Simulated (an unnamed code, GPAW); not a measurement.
## CN in line between two Au chains: current against bias, fitted and tested on a withheld row

System: CN in line between two Au chains, 12 Au, 1 C and 1 N in the cell. Cell as run: a = 9.000, b = 9.000, c = 33.634 Å, angles 90.0, 90.0, 90.0°, 14 atoms.

Method: unnamed-code plane waves; relaxation of the junction with the lead ends held; GPAW LCAO, PAW setups; Landauer transmission from Green's functions with principal layers (ASE), zero bias (GPAW 26.7.0). Settings shared by all rows: DZP basis, PBE, grid spacing 0.18 Å, smearing width 0.1 eV, energies (-2, 2, 0.025) eV, broadening 0.0001 eV, 1×1×3 SCF mesh, 15 k-points along the leads, period 7.8 Å, temperature 300 K. The run had no spin polarisation, so a magnetic state, which chains and small molecules with open shells often have, wasn't tested. Spin-orbit coupling is left out, which matters for the heavy atoms here. The currents use the zero-bias T(E) throughout, which holds only while the bias is small against the distance to the nearest feature.

Current through one cell, from the zero-bias transmission. not self-consistent under bias; the bias window is split evenly.

The table, with one value held back:

| bias (V) | current (μA) |
| --- | --- |
| 0.1 | 0.4306 |
| 0.2 | 0.8806 |
| 0.5 | 2.408 |
| 1 | ? |
| 1.5 | 13.14 |
| 2 | 31.56 |

Choose a law, fit it, and give the withheld current (bias = 1 V).

**Law.** With a transmission fixed at zero bias and a window split evenly, the current is odd in the bias: the first term is the conductance and the next ones follow the change of the transmission across the window. In symbols, I = c1 V + c3 V³ + c5 V⁵, with current in μA.

**Fit.** Least squares on 5 rows gives c1 = 4.5697, c3 = 0.65473 and c5 = 0.53695.

| bias (V) | computed | fit | computed − fit |
| --- | --- | --- | --- |
| 0.1 | 0.4306 | 0.4576 | -0.027 |
| 0.2 | 0.8806 | 0.9193 | -0.039 |
| 0.5 | 2.408 | 2.383 | 0.025 |
| 1.5 | 13.14 | 13.14 | -0.0017 |
| 2 | 31.56 | 31.56 | 3.6e-4 |

In this fit the linear term is a conductance of 0.059 G₀ (G₀ = 77.48 μS).

**Prediction.** At bias = 1 V the law predicts 5.761 μA. The computed value is 4.95 μA, 0.81 below the prediction (14.1 % of it). The row lies between fitted rows, so this is an interpolation.

So the prediction fails: the law follows the fitted rows but not this one.

Run time: 66 s on 1 thread of Intel Xeon 6975P-C (Granite Rapids), shared host (GPAW, transmission, PBE, LCAO, Au12CN, 14 atoms, k-mesh 1×1×3, basis dzp, transverse mesh 1×1).

[Hosts, paths, dates, database ids (printed as entryN), source tags and the programs' standing remarks are cut or masked in the printed files.]
